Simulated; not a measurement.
Entries from a set of simulations; values are calculated unless marked as measured.

```cif
data_feir4
_symmetry_space_group_name_H-M 'P 1'
_symmetry_Int_Tables_number 1
_cell_length_a 5.4306
_cell_length_b 2.7153
_cell_length_c 25.7832
_cell_angle_alpha 90.000
_cell_angle_beta 90.000
_cell_angle_gamma 60.000
_cell_volume 329.25
loop_
_atom_site_label
_atom_site_type_symbol
_atom_site_fract_x
_atom_site_fract_y
_atom_site_fract_z
_atom_site_occupancy
Ir1 Ir 0.33333 0.66667 0.32967 1
Ir2 Ir 0.83333 0.66667 0.32967 1
Ir3 Ir 0.00000 0.00000 0.41566 1
Ir4 Ir 0.50000 0.00000 0.41566 1
Ir5 Ir 0.16667 0.33333 0.50173 1
Ir6 Ir 0.66667 0.33333 0.50173 1
Ir7 Ir 0.33333 0.66667 0.58996 1
Ir8 Ir 0.83333 0.66667 0.58996 1
Fe9 Fe 0.00000 0.00000 0.67090 1
Fe10 Fe 0.50000 0.00000 0.67090 1
_calc_subject 'Simulated STM of Fe monolayer on Ir(111), started ferromagnetic'
_calc_method 'plane-wave DFT, PBE, built-in PAW; Tersoff-Hamann images (and 1 further level or step)'
_calc_program 'unnamed code'
_calc_settings_of_one_run 'cutoff 420 eV, 12×24×1 k-mesh, Fermi-Dirac occupations, smearing width 0.05 eV, collinear spin, surface Fe monolayer on Ir(111), started ferromagnetic, biases (-0.2, -0.7, -1.5, 0.2, 0.7, 1.5) V, heights (3.5) Å, PAW set soft 2, starting moments 0 0 0 0 0 0 0 0 3 3 μB'
_calc_cost '4 runs, 15 min in all on 4 threads of Arm Neoverse V1, shared host (the runs of this entry)'
_calc_notes 'The run is spin-polarised, with a total moment of 5.58 μB a cell (absolute 6.37). The program’s warnings: published levels not confirmed and xc potential rough in thin density. The in-plane cell was held at the value typed in, not relaxed. Spin-orbit coupling is left out, which matters for the bands of elements this heavy.'
_calc_work_function '4.59 eV'
_calc_filled_states_sample_bias_minus_0p2_v_setpoint_the_mean_density_at_3p5_a 'corrugation 0.083 Å, highest over Ir'
_calc_filled_states_sample_bias_minus_0p7_v_setpoint_the_mean_density_at_3p5_a 'corrugation 0.034 Å, highest over Ir'
_calc_filled_states_sample_bias_minus_1p5_v_setpoint_the_mean_density_at_3p5_a 'corrugation 0.019 Å, highest 1.5 Å off the nearest upper atom (Fe)'
_calc_empty_states_sample_bias_plus_0p2_v_setpoint_the_mean_density_at_3p5_a 'corrugation 0.0076 Å, too flat to name a site'
_calc_empty_states_sample_bias_plus_0p7_v_setpoint_the_mean_density_at_3p5_a 'corrugation 0.0015 Å, too flat to name a site'
_calc_empty_states_sample_bias_plus_1p5_v_setpoint_the_mean_density_at_3p5_a 'corrugation 0.019 Å, highest over Fe'
```

[Logs are printed without paths, hosts, clocks, repeated set-up lines and the standing remarks that a program may print on its own settings, such as how far it seeks lower states.]

[Hosts, paths, dates, database ids (printed as entryN), source tags and the programs' standing remarks are cut or masked in the printed files.]
